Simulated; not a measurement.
## WS2/WSe2 (heterobilayer): band gap by G0W0 on PBE

Aim: the quasiparticle gap of WS2/WSe2 (heterobilayer), starting from PBE.

Main program and level: unnamed code; PBE, then G0W0 on it, plane waves, PAW.

**1. Starting point**

The cell holds 6 atoms: 2 W, 2 S and 2 Se. Cell: a = 3.252 Å, b = 3.252 Å, c = 46.300 Å, α = 90.0°, β = 90.0°, γ = 120.0°. Regions: layer 1 (WS2), 3 atoms (1 W and 2 S); layer 2 (WSe2), 3 atoms (1 W and 2 Se). Vacuum lies along c.

The start is a generated structure, not a measured one. At the settings of the band run the largest force is still 0.13 eV/Å. Spin-orbit coupling is left out unless a step names it. The default PAW set here is soft_1. Its files were made with PBE. The Coulomb interaction is cut off across the vacuum.

**2. Relaxing the structure**

Gaps follow bond lengths, so the structure is brought to rest first.

This step: DFT, PBE-D3(BJ), plane waves, PAW.

Input file input.yaml:

```yaml
crystal:
  lattice:
    - [3.2525, 0.0, 0.0]
    - [-1.62625, 2.8167476258, 0.0]
    - [0.0, 0.0, 46.3]
  atoms:
    - { symbol: W, position: [0.3333333333, 0.6666666667, 0.4309935205] }
    - { symbol: S, position: [0.6666666667, 0.3333333333, 0.4649028078] }
    - { symbol: S, position: [0.6666666667, 0.3333333333, 0.3970842333] }
    - { symbol: W, position: [0.6666666667, 0.3333333333, 0.5668466523] }
    - { symbol: Se, position: [0.3333333333, 0.6666666667, 0.6029157667] }
    - { symbol: Se, position: [0.3333333333, 0.6666666667, 0.5307775378] }
  periodic: [true, true, false]
kpoints:
  mp_grid: { grid: [9, 9, 1] }
hamiltonian:
  xc: pbe
  dispersion: d3bj
  pseudopotentials: { kind: paw, paw: { folder: "./paw" } }
scf:
  occupations: { method: fermi_dirac, width: 0.02 }
relax:
  f_tol: 0.01
  max_steps: 100
  cell: {}
```

Command:

```bash
dft run input.yaml --threads 3 --pin off --max-ram 92160MiB --backend cuda --events-out ev --progress --plain --runs-dir out --devices 1 --max-vram 13GiB
```

Numbers of over 12 decimals in the logs are rounded to 6 here.

What it wrote:

```text
GPUs: using 1 of 1 available (devices: 1).
Engine: dft, x86_64-unknown-linux-gnu
Pseudopotentials: kind: paw
Pseudopotential: W, paw, valence charge 14, recommended cutoff 420 eV (normal), <dir>
Pseudopotential: S, paw, valence charge 6, recommended cutoff 420 eV (normal), <dir>
Pseudopotential: Se, paw, valence charge 16, recommended cutoff 420 eV (normal), <dir>
Functional definition: PBE
  parameter kappa = 0.804
  parameter beta = 0.066725
  exchange = pbe_x(kappa = kappa, mu = beta*pi^2/3)
  correlation = pbe_c(beta = beta)
device memory: the entry about to start is reckoned to put 4.6 GiB on a device that reports 50.4 GiB free (of which the cap on the GPU budget leaves the run 13.0 GiB)
GPU FFT provider: cuFFT
GPU libraries: cuBLAS 13.8.2, cuFFT 12.4.0, cuSOLVER 12.3.4
Crystal: 6 atoms, lattice volume = 424.176 Å³
Basis set: ecut = 420 eV, 8435 PW (Γ), exchange–correlation on 48×48×640 points (8 copies of the dense FFT grid, shifted against one another)
Bands: 44, of which v1, the nominal top of the filled ones, is band 36 counted from 1 (35 counted from 0)
Symmetry: 6 space group operations
Space group: P3m1 (ITA 156), of the structure as read, at distance tolerance 7.5e-5 Å
k-points: 12 of 81 (time reversal used)
Non-local potential: W, projectors of the file, l = 0: 3, l = 1: 2, l = 2: 2, l = 3: 1
Non-local potential: S, projectors of the file, l = 0: 2, l = 1: 2, l = 2: 1
Non-local potential: Se, projectors of the file, l = 0: 2, l = 1: 2, l = 2: 3, l = 3: 1
PAW form: soft (Blöchl's): semilocal exchange-correlation on the pseudo side does not see the compensation charge
PAW one-centre angular grid: W, 590 points (default); XC on 64 Gauss nodes
PAW one-centre angular grid: S, 110 points (default); XC on 64 Gauss nodes
PAW one-centre angular grid: Se, 590 points (default); XC on 64 Gauss nodes
Initial wavefunctions: pseudopotential atomic-orbital guess
GPU buffer pool allocated for 184320 grid points (all kernels)
GPU transforms: local potential and band sums: pruned to the plane-wave sphere, on 24×24×320
Functional: x = pbe(κ = 0.804, μ = 0.219515), c = pbe(β = 0.066725)
SCF iter   1: F=—  HF=-33521.128074 eV  |F-HF|=—  |Δ(HF+E_count)|=         —  Δρ=2.15e-2  dr2=2.64e0  ethr=3.10e-3  ⟨swp⟩=17.9  Hψ=3657  notcnv=0
preconditioner: auto → Resta (q_TF=auto, 2.030 Å⁻¹)  ε∞=2.5  [insulator: Δε(μ)=1.169 eV  Ē_g=8.728 eV  σ=0.020 eV  W_gap=1.00  n_scr=28 (ndim 8)  ℏωp=10.8 eV  f_vac=0.713  D(μ)=0.00/eV (n_scr^D=0)  ε∞_Penn≈2.5  vacuum switching on, ρ_ref=5.5e-3 e/Å³]
SCF iter   2: F=—  HF=-33520.537038 eV  |F-HF|=—  |Δ(HF+E_count)|=   5.91e-1  Δρ=1.04e-2  dr2=7.09e-1  ethr=3.10e-3  ⟨swp⟩=4.1  Hψ=1151  notcnv=0  defer=21
SCF iter   3: F=—  HF=-33520.460789 eV  |F-HF|=—  |Δ(HF+E_count)|=   7.62e-2  Δρ=6.30e-3  dr2=3.18e-1  ethr=9.85e-4  ⟨swp⟩=4.0  Hψ=1034  notcnv=0  defer=30
SCF iter   4: F=—  HF=-33520.423031 eV  |F-HF|=—  |Δ(HF+E_count)|=   3.78e-2  Δρ=1.92e-3  dr2=2.68e-2  ethr=4.42e-4  ⟨swp⟩=4.2  Hψ=1026  notcnv=0  defer=26
SCF iter   5: F=—  HF=-33520.427170 eV  |F-HF|=—  |Δ(HF+E_count)|=   4.14e-3  Δρ=1.24e-3  dr2=6.24e-2  ethr=3.72e-5  ⟨swp⟩=5.3  Hψ=1256  notcnv=0  defer=21
SCF iter   6: F=—  HF=-33520.422090 eV  |F-HF|=—  |Δ(HF+E_count)|=   5.08e-3  Δρ=2.90e-4  dr2=2.00e-3  ethr=3.72e-5  ⟨swp⟩=4.4  Hψ=921  notcnv=0  defer=23
SCF iter   7: F=—  HF=-33520.422057 eV  |F-HF|=—  |Δ(HF+E_count)|=   3.26e-5  Δρ=2.21e-4  dr2=5.23e-4  ethr=2.78e-6  ⟨swp⟩=3.2  Hψ=1020  notcnv=0  defer=23
SCF iter   8: F=—  HF=-33520.422133 eV  |F-HF|=—  |Δ(HF+E_count)|=   7.57e-5  Δρ=9.92e-5  dr2=1.17e-4  ethr=7.26e-7  ⟨swp⟩=3.4  Hψ=988  notcnv=0  defer=23
SCF iter   9: F=—  HF=-33520.421930 eV  |F-HF|=—  |Δ(HF+E_count)|=   2.03e-4  Δρ=5.70e-5  dr2=3.02e-5  ethr=1.63e-7  ⟨swp⟩=3.2  Hψ=899  notcnv=0  defer=23
SCF iter  10: F=—  HF=-33520.422373 eV  |F-HF|=—  |Δ(HF+E_count)|=   4.43e-4  Δρ=2.43e-5  dr2=3.91e-6  ethr=4.19e-8  ⟨swp⟩=2.8  Hψ=898  notcnv=0  defer=23
SCF iter  11: F=—  HF=-33520.422375 eV  |F-HF|=—  |Δ(HF+E_count)|=   1.73e-6  Δρ=6.26e-6  dr2=2.66e-7  ethr=5.43e-9  ⟨swp⟩=3.0  Hψ=1003  notcnv=0  defer=23
SCF iter  12: F=—  HF=-33520.422375 eV  |F-HF|=—  |Δ(HF+E_count)|=   3.02e-7  Δρ=3.22e-6  dr2=1.36e-7  ethr=1.39e-10  ⟨swp⟩=8.1  Hψ=2498  notcnv=0
SCF iter  13: F=-33520.422375 eV  HF=-33520.422375 eV  |F-HF|=3.37e-9  |Δ(HF+E_count)|=   1.70e-9  Δρ=1.45e-6  dr2=1.37e-8  ethr=1.39e-10  ⟨swp⟩=6.2  Hψ=1999  notcnv=0
SCF 1 converged in 13 iterations: F = -33520.422375 eV  dr2 = 1.37e-8
  greatest PAW one-centre occupation: 1.000 electrons in one spin orbital (limit 2), on the Se atom at site 5 (counted from 0), in its partial waves of l = 2
relax step   1: F+E_penalty+E_count = -33520.42237495 eV  Δ(F+E_penalty+E_count) = +0.000e0 eV  max|allowed force component| = 4.994e-1 eV/Å  Δτ_max = 0.0000 Å  P = -3.434 N/m  Ω = 424.176 Å³  fix = [c, alpha, beta]  reactions: c -0.000 N/m  (13 SCF iters, dr2 threshold 1.00e-7 eV, accepted)
[...]
relax step   2: F+E_penalty+E_count = -33520.40965022 eV  Δ(F+E_penalty+E_count) = +1.272e-2 eV  max|allowed force component| = 8.027e-1 eV/Å  Δτ_max = 0.1937 Å  P = +2.218 N/m  Ω = 406.727 Å³  energy of the carried Pulay correction = +1.270e-3 eV  fix = [c, alpha, beta]  (10 SCF iters, dr2 threshold 6.00e-7 eV, rejected (line search))
[...]
relax step   3: F+E_penalty+E_count = -33520.46670403 eV  Δ(F+E_penalty+E_count) = -4.433e-2 eV  max|allowed force component| = 1.468e-1 eV/Å  Δτ_max = 0.0966 Å  P = -0.167 N/m  Ω = 414.554 Å³  energy of the carried Pulay correction = +6.936e-4 eV  fix = [c, alpha, beta]  reactions: c -0.000 N/m  (18 SCF iters, accepted)
[...]
relax step   4: F+E_penalty+E_count = -33520.47172919 eV  Δ(F+E_penalty+E_count) = -5.025e-3 eV  max|allowed force component| = 6.531e-2 eV/Å  Δτ_max = 0.0975 Å  P = -0.166 N/m  Ω = 415.108 Å³  energy of the carried Pulay correction = +6.532e-4 eV  fix = [c, alpha, beta]  reactions: c -0.000 N/m  (11 SCF iters, dr2 threshold 6.00e-7 eV, accepted)
[...]
relax step   5: F+E_penalty+E_count = -33520.47240359 eV  Δ(F+E_penalty+E_count) = -6.744e-4 eV  max|allowed force component| = 9.010e-3 eV/Å  Δτ_max = 0.0182 Å  P = +0.056 N/m  Ω = 414.887 Å³  energy of the carried Pulay correction = +6.694e-4 eV  fix = [c, alpha, beta]  reactions: c +0.000 N/m  (8 SCF iters, dr2 threshold 2.67e-7 eV, accepted)
[...]
relax step   6: F+E_penalty+E_count = -33520.47243131 eV  Δ(F+E_penalty+E_count) = -2.772e-5 eV  max|allowed force component| = 1.230e-3 eV/Å  Δτ_max = 0.0043 Å  P = -0.001 N/m  Ω = 414.970 Å³  energy of the carried Pulay correction = +6.633e-4 eV  fix = [c, alpha, beta]  reactions: c -0.000 N/m  (10 SCF iters, dr2 threshold 2.05e-9 eV, accepted)
[...]
relax step   7: F+E_penalty+E_count = -33520.47179169 eV  Δ(F+E_penalty+E_count) = +6.396e-4 eV  max|allowed force component| = 1.411e-3 eV/Å  Δτ_max = 0.0000 Å  P = -0.003 N/m  Ω = 414.970 Å³  fix = [c, alpha, beta]  reactions: c -0.000 N/m  stress off target by 3.44e-3 N/m on what of the cell is left free  SCF on the basis re-selected at this cell (its energy is not comparable with the rows above)  (9 SCF iters)
basis re-selected at this cell: Δ(F+E_penalty+E_count) = +6.396e-4 eV, ΔP = -0.003 N/m vs the last step (what re-selecting the basis moved, of the pressure what is left beyond the Pulay correction that the steps carried, after the strain that the cell walked since its last selection, with what the two solves' SCF thresholds leave and, on support functions, any second-order correction that the steps lacked; it is no m [...]
SCF converged after 9 iterations
Free energy (F): -33520.471792 eV
Harris-Foulkes:  -33520.471792 eV  (|F-HF|=8.00e-11)
Internal energy: -33520.471792 eV  (E = F + TS)
E sigma→0 (E₀):  -33520.471792 eV
Fermi energy:    -4.549136 eV
--- Per-component energies (eV) ---
  E_band       = -2278.243859
  E_kinetic    = 1279.279688
  E_local      = -415379.108266  (includes V_loc(G=0)·N_el)
  E_nonlocal   = -690.164859
  E_hartree    = 207020.775131
  E_xc         = -884.957072
  E_vxc        = -811.127679  (∫ρ·V_xc dr)
  E_paw        = -22632.051430  (= ΣΔE_a)
  E_vpaw       = -718.672520  (= ΣTr[D̂ρ^β])
  E_aug_tail   = -0.000421  (compensation charges beyond the density's cutoff)
  E_ewald      = 197768.079712
  E_disp       = -2.324275  (pairwise vdW)
  E_smearing   = -0.000000  (= −TS)
  E_closure    = -0.000000  (closes the sum)
  Σ components = -33520.471792   (vs F -33520.471792, Δ=0.00e0)
--- Forces (eV/Å), atoms counted from 1 ---
  atom   1  W      0.00000000     0.00000000    -0.00008947
  atom   2  S      0.00000000    -0.00000000     0.00021584
  atom   3  S      0.00000000     0.00000000    -0.00141066
  atom   4  W      0.00000000    -0.00000000     0.00015025
  atom   5  Se    -0.00000000     0.00000000     0.00029408
  atom   6  Se     0.00000000     0.00000000     0.00084021
  max |Σ_I F_I| component: 2.51e-7 eV/Å
--- 2D stress c σ (N/m, compression-positive) ---
       -0.003444       0.000000      -0.000000
        0.000000      -0.003444       0.000000
       -0.000000       0.000000      -0.000000
  P = ½ c Tr σ = -0.0034 N/m
--- Band table (eV; the first three rows and the last of 12) ---
  k-point 0: bands = [... 32 lower, -5.9985, -5.9985, -5.8488, -5.1044, -2.9242, -2.9242, -2.7335, -2.7335, ... 4 higher]
  k-point 1: bands = [... 32 lower, -6.3261, -6.1222, -5.8704, -5.3735, -3.0604, -2.9981, -2.9047, -2.5714, ... 4 higher]
  k-point 2: bands = [... 32 lower, -6.6338, -6.4864, -6.3223, -5.9874, -3.4383, -3.1892, -3.0297, -2.6921, ... 4 higher]
  k-point 11: bands = [... 32 lower, -7.9148, -7.5713, -5.7531, -5.0387, -4.0599, -3.0598, -2.7231, -2.0397, ... 4 higher]
--- Relaxed structure (6 steps of the walk, 5 accepted, 1 SCFs on fresh bases) ---
  F+E_penalty+E_count = -33520.47179169 eV   max|allowed force component| = 1.411e-3 eV/Å   (the final SCF, on the basis selected at the relaxed cell)
  cell:  # Å, volume = 414.9701 Å³
    - [3.217011, 0.0, 0]
    - [-1.608506, 2.786013, 0]
    - [0, 0, 46.3]
  atoms:
    - { symbol: W, position: [0.333333, 0.666667, 0.431503] }
    - { symbol: S, position: [0.666667, 0.333333, 0.465068] }
    - { symbol: S, position: [0.666667, 0.333333, 0.397910] }
    - { symbol: W, position: [0.666667, 0.333333, 0.566340] }
    - { symbol: Se, position: [0.333333, 0.666667, 0.603274] }
    - { symbol: Se, position: [0.333333, 0.666667, 0.529426] }
```

It took 32 s on 1 × NVIDIA H100 80GB HBM3 (shared by 6 runs) with 3 threads of AMD EPYC 7R13 (Zen 3), shared host; peak memory 1.1 GiB.

Step by step:

| step | energy less that of the first step (eV) | largest force component (eV/Å) | volume (Å³) |
| --- | --- | --- | --- |
| 1 | 0.0000 | 0.4994 | 424.18 |
| 2 | 0.0127 | 0.8027 | 406.73 |
| 3 | -0.0443 | 0.1468 | 414.55 |
| 4 | -0.0494 | 0.0653 | 415.11 |
| 5 | -0.0500 | 0.0090 | 414.89 |
| 6 | -0.0501 | 0.0012 | 414.97 |
| 7* | -0.0494 | 0.0014 | 414.97 |

Relaxation steps marked * repeat the geometry before them on a plane-wave basis chosen anew for their cell, so energy and pressure can jump there. Relaxation step 2 was tried and not accepted.

Forces are held to the 6 operations that the run works with; a distortion that breaks them can't arise in this run.

| cell as run | before | after | change |
| --- | --- | --- | --- |
| a (Å) | 3.252 | 3.217 | -1.1 % |
| b (Å) | 3.252 | 3.217 | -1.1 % |

The atoms that moved most (Å, along periodic axes as changes of fractional coordinates times the final cell, across vacuum about the mean position):

| atom | dx | dy | dz | length |
| --- | --- | --- | --- | --- |
| Se6 | 0.000 | 0.000 | -0.063 | 0.063 |
| S3 | 0.000 | 0.000 | 0.038 | 0.038 |
| W1 | 0.000 | 0.000 | 0.024 | 0.024 |
| W4 | 0.000 | 0.000 | -0.023 | 0.023 |
| Se5 | 0.000 | 0.000 | 0.017 | 0.017 |
| S2 | 0.000 | 0.000 | 0.008 | 0.008 |

The relaxed structure:

```xyz
6
Lattice="3.2170 0.0000 0.0000 -1.6085 2.7860 0.0000 0.0000 0.0000 46.3000" Properties=species:S:1:pos:R:3
W     0.0000    1.8573   19.9786
S     1.6085    0.9287   21.5326
S     1.6085    0.9287   18.4232
W     1.6085    0.9287   26.2215
Se    0.0000    1.8573   27.9316
Se    0.0000    1.8573   24.5124
```

**3. Bands along the symmetry lines**

The cheap functional maps the bands first; the places of the edges decide which points the dearer methods must see.

This step: DFT, PBE, plane waves, PAW.

The cell differs from the one that the last finished run ended in (c 46.300 → 42.200 Å).

Input file input.yaml:

```yaml
crystal:
  lattice:
    - [3.2170112276, 0.0, 0.0]
    - [-1.6085056138, 2.7860134473, 0.0]
    - [0.0, 0.0, 42.2]
  atoms:
    - { symbol: W, position: [0.3333333333, 0.6666666667, 0.4241978295] }
    - { symbol: S, position: [0.6666666667, 0.3333333333, 0.4610241516] }
    - { symbol: S, position: [0.6666666667, 0.3333333333, 0.3873417109] }
    - { symbol: W, position: [0.6666666667, 0.3333333333, 0.5721357674] }
    - { symbol: Se, position: [0.3333333333, 0.6666666667, 0.6126582891] }
    - { symbol: Se, position: [0.3333333333, 0.6666666667, 0.5316346086] }
  periodic: [true, true, false]
kpoints:
  mp_grid: { grid: [9, 9, 1] }
  band_path:
    path:
      - [0, 0, 0]
      - [0.5, 0, 0]
      - [0.3333333333333, 0.3333333333333, 0]
      - [0, 0, 0]
    npoints: 10
hamiltonian:
  xc: pbe
  pseudopotentials: { kind: paw, paw: { folder: "./paw" } }
scf:
  occupations: { method: fermi_dirac, width: 0.02 }
  n_extra_bands: 6
output:
  eigenvalues: true
  forces: true
  stress: true
  write_density: true
  write_potential: true
  elf: true
  volumetric_format: npy
```

What it wrote:

```text
[...]
GPUs: using 1 of 1 available (devices: 1).
[...]
GPU FFT provider: cuFFT
GPU libraries: cuBLAS 13.8.2, cuFFT 12.4.0, cuSOLVER 12.3.4
Crystal: 6 atoms, lattice volume = 378.223 Å³
Basis set: ecut = 420 eV, 7521 PW (Γ), exchange–correlation on 48×48×576 points (8 copies of the dense FFT grid, shifted against one another)
Bands: 42, of which v1, the nominal top of the filled ones, is band 36 counted from 1 (35 counted from 0)
Symmetry: 6 space group operations
[...]
k-points: 12 of 81 (time reversal used)
[...]
GPU buffer pool allocated for 165888 grid points (all kernels)
[...]
SCF iter   1: F=—  HF=-33518.868756 eV  |F-HF|=—  |Δ(HF+E_count)|=         —  Δρ=2.25e-2  dr2=2.67e0  ethr=3.10e-3  ⟨swp⟩=15.3  Hψ=3270  notcnv=0
[...]
SCF iter  12: F=-33518.147520 eV  HF=-33518.147520 eV  |F-HF|=2.19e-8  |Δ(HF+E_count)|=   1.08e-7  Δρ=2.30e-6  dr2=4.42e-8  ethr=1.39e-10  ⟨swp⟩=29.3  Hψ=6301  notcnv=0
SCF 1 converged in 12 iterations: F = -33518.147520 eV  dr2 = 4.42e-8
[...]
NSCF: frozen V_eff on 31 k-points
WARN: The output density's exchange-correlation potential varies sharply where the density is thin. Do not read a vacuum level from v_tot or v_xc, or from such a field of the output density. On a cell that repeats whose density bears no net charge and no dipole along the vacuum's axis use v_es (v_loc + v_h of the components); under efield.dipole_correction with no amplitude use v_es + v_field, which holds any externa [...]
SCF converged after 12 iterations
Free energy (F): -33518.147520 eV
[...]
Internal energy: -33518.147520 eV  (E = F + TS)
E sigma→0 (E₀):  -33518.147520 eV
Fermi energy:    -4.549324 eV
[...]
--- Forces (eV/Å), atoms counted from 1 ---
  atom   1  W      0.00000000     0.00000000    -0.09008427
  atom   2  S      0.00000000    -0.00000000    -0.02311435
  atom   3  S      0.00000000     0.00000000    -0.11300579
  atom   4  W      0.00000000    -0.00000000     0.07473365
  atom   5  Se     0.00000000     0.00000000     0.13216620
  atom   6  Se     0.00000000     0.00000000     0.01930608
  max |Σ_I F_I| component: 1.52e-6 eV/Å
--- 2D stress c σ (N/m, compression-positive) ---
        4.305575      -0.000000       0.000000
        0.000000       4.305575       0.000000
        0.000000       0.000000       0.000000
  P = ½ c Tr σ = 4.3056 N/m
--- Band table (eV; the first three rows and the last of 12) ---
  k-point 0: bands = [... 32 lower, -5.9986, -5.9986, -5.8489, -5.1046, -2.9244, -2.9244, -2.7338, -2.7338, ... 2 higher]
  k-point 1: bands = [... 32 lower, -6.3262, -6.1223, -5.8706, -5.3737, -3.0607, -2.9984, -2.9049, -2.5716, ... 2 higher]
  k-point 2: bands = [... 32 lower, -6.6339, -6.4865, -6.3225, -5.9874, -3.4385, -3.1895, -3.0298, -2.6923, ... 2 higher]
  k-point 11: bands = [... 32 lower, -7.9150, -7.5714, -5.7534, -5.0388, -4.0602, -3.0599, -2.7233, -2.0399, ... 2 higher]
```

It took 16 s on 1 × NVIDIA H100 80GB HBM3 (shared by 6 runs) with 3 threads; peak memory 1.1 GiB; 14 s of CPU time.

Reading the cycles: dr2 is the Hartree energy of the density residual (eV), the measure of convergence; HF is the Harris–Foulkes estimate of the energy, which meets the free energy F at convergence.

This step gave:

* filled bands: 36
* gap: 0.9786 eV
* valence top at: K
* conduction bottom at: K
* least direct gap: 0.9786 eV
* cell height: 42.2 Å
* thickness between outer atoms: 9.508 Å
* ionisation potential (top face): 4.991 eV
* electron affinity (top face): 4.012 eV

The gap is direct, at (0.333, 0.333, 0.000).

The electronic bands at the labelled points (eV, zero at the top of the highest nominally filled band):

| point | band 33 | band 34 | band 35 | band 36 | band 37 | band 38 | band 39 | band 40 |
| --- | --- | --- | --- | --- | --- | --- | --- | --- |
| Γ | -0.96 | -0.96 | -0.81 | -0.07 | 2.11 | 2.11 | 2.31 | 2.31 |
| halfway | -1.75 | -1.46 | -1.31 | -1.08 | 1.59 | 1.80 | 2.03 | 2.47 |
| M | -2.07 | -1.58 | -1.09 | -0.68 | 2.02 | 2.48 | 2.78 | 2.92 |
| halfway | -2.68 | -2.34 | -1.15 | -0.36 | 1.70 | 2.45 | 2.72 | 2.94 |
| K | -2.88 | -2.53 | -0.71 | 0.00 | 0.98 | 1.98 | 2.32 | 3.00 |
| halfway | -1.91 | -1.52 | -1.36 | -0.77 | 1.24 | 1.70 | 2.08 | 2.28 |
| Γ | -0.96 | -0.96 | -0.81 | -0.07 | 2.11 | 2.11 | 2.31 | 2.31 |

Valence density in the ca plane at fractional y = 0.333, with atoms of S and W within 0.2 Å of it. It is the smooth field of the valence electrons, not physical close to the nuclei.

Ten steps, logarithmic in the rise over the least value, from '0' (0.0 e/Å³) to '9' (5.5 e/Å³), each cell a mean:
```
00000000000000001245665444456553211234446776
00000000000000002456666434566665311123468998
00000000000000002466466434565565311123469999
00000000000000001356665434566665311223468998
00000000000000001245555444455543212334446775
00000000000000000123344455444322112345444444
00000000000000000012233555433221112455543333
00000000000000000123444455444332112344444444
```
Columns run along c (16.0 Å, from fractional 0.22 to 0.60 of the cell), rows up along a (3.2 Å). Atoms in or near the plane, at fractional coordinates: S at (0.46, 0.67), S at (0.39, 0.67), W at (0.57, 0.67).

ELF in the ca plane at fractional y = 0.333, with atoms of S and W within 0.2 Å of it. It is the smooth field of the valence electrons, not physical close to the nuclei.

Values, 5 rows by 16 columns, each cell a mean:
```
0.01 0.23 0.77 0.74 0.58 0.35 0.71 0.78 0.13 0.38 0.36 0.54 0.36 0.37 0.11 0.01
0.02 0.40 0.90 0.31 0.54 0.39 0.26 0.81 0.18 0.14 0.40 0.45 0.35 0.13 0.01 0.00
0.01 0.24 0.78 0.73 0.58 0.35 0.70 0.78 0.14 0.37 0.37 0.55 0.37 0.36 0.11 0.01
0.00 0.02 0.20 0.42 0.28 0.26 0.41 0.25 0.29 0.69 0.52 0.28 0.56 0.69 0.44 0.05
0.00 0.02 0.17 0.39 0.26 0.25 0.38 0.23 0.30 0.70 0.53 0.28 0.57 0.70 0.45 0.05
```
Columns run along c (16.0 Å, from fractional 0.31 to 0.69 of the cell), rows up along a (3.2 Å). Atoms in or near the plane, at fractional coordinates: S at (0.46, 0.67), S at (0.39, 0.67), W at (0.57, 0.67).

(Continued in part 2 of 2.)

[Paths, hosts, dates, memory and timing lines, banners, echoed tables and standing remarks are left out of the program output.]

[Logs are printed without paths, hosts, clocks, repeated set-up lines and the standing remarks that a program may print on its own settings, such as how far it seeks lower states.]

[Runs of the session that timed out or met a known fault of the program may be left out.]

[Cells called generated may have been cut or substituted from an entry of the Crystallography Open Database or the Materials Project.]

[Hosts, paths, dates, database ids (printed as entryN), source tags and the programs' standing remarks are cut or masked in the printed files.]
